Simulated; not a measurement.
# Settings and their price: generalised stacking fault on (111) (glide set) of a Ge-Sn solid solution (48 atoms)

The cell holds 48 atoms: 34 Ge and 14 Sn. Its edges and angles: a = 8.334 Å, b = 7.218 Å, c = 20.526 Å, α = 90.0°, β = 88.1°, γ = 90.0°. It derives from Ge and Sn. Diamond-structure Ge lattice (a = 5.8932 Å, the value set for the mixture), cell with z along [111], 2 x 1 x 2 periods; the third cell vector is tilted by 0.167 of 1/2[1-10] and lengthened by 0.1 Å, so the cell holds one fault (glide set); displaced by a Gaussian of 0.01 Å; 14 of 48 Ge sites given to Sn at random (lattice constant by Vegard's rule between Ge and Sn).

Geometry: as built.

Reference run: Kohn-Sham DFT, PBE, PAW (set soft_2), plane waves, cutoff 420 eV, k-mesh 2×2×1, fermi-dirac smearing of 0.05 eV.

| Property | Result |
| --- | --- |
| r.m.s. force component | 2.357 eV/Å |
| pressure | 7.77 GPa |
| spacing of highest filled and lowest empty level | 0.0752 eV |
| SCF cycles | 8 |
| time | 81 s on 4 threads of Arm Neoverse V2, shared host |

**Question.** The same geometry is run again with each of these changes. How far do the results move, and how long does each run take?
- functional BLYP
- Γ point alone
- functional LDA
- support functions medium
- k-mesh 3×3×2
- cutoff 350 eV

Differences are against the plane-wave reference (Kohn-Sham DFT, PBE, PAW (set soft_2), plane waves), whose r.m.s. force component is 2.36 eV/Å. Energies are set beside the reference only for runs with its functional, potentials and electron count. The program adds a Pulay correction for the finite basis to its stress, so pressure follows the cutoff otherwise than in a code without one. Times are for 4 threads of Arm Neoverse V2, shared host. The reference's time includes the DOS and grids, which some other runs skip.

```
                     run  Δ force, r.m.s. (meV/Å)  share of r.m.s. force (%)  Δ energy (meV/atom)  Δ pressure (GPa)  cycles     time  host memory (GiB)
               reference                        -                          -                    -                 -       8     81 s                5.4
         functional BLYP                     16.0                      0.678                    -              3.39       9     86 s                5.4
           Γ point alone                      154                       6.53                  251              2.01      10     18 s                1.7
          functional LDA                      137                       5.82                    -             -4.52       8     80 s                5.2
support functions medium                     1.14                     0.0483                -1.45           -6.0e-4      13  2.3 min                2.5
            k-mesh 3×3×2                     34.4                       1.46                -23.6            -0.342       9  6.2 min                4.8
           cutoff 350 eV                     3.75                      0.159                 7.08            0.0415       8     60 s                6.3
```

Among the changes of functional, dispersion, potentials or spin set against this reference, functional LDA moves the forces most, by 137 meV/Å r.m.s. (5.8 %). Among numerical settings the force difference runs from 1.1 meV/Å (support functions medium) to 154 meV/Å (Γ point alone). The tighter setting k-mesh 3×3×2 moves forces by 1.5 %, so the reference isn't converged in that respect. At 48 atoms the run with support functions medium takes roughly 1.7 times the time of plane waves (whose run also made extra analyses, so the like-for-like ratio is larger), in 13 SCF cycles against 8. Differences between support functions and plane waves include what basis error the plane-wave run still has. 

[Logs are printed without paths, hosts, clocks, repeated set-up lines and the standing remarks that a program may print on its own settings, such as how far it seeks lower states.]

[Hosts, paths, dates, database ids (printed as entryN), source tags and the programs' standing remarks are cut or masked in the printed files.]
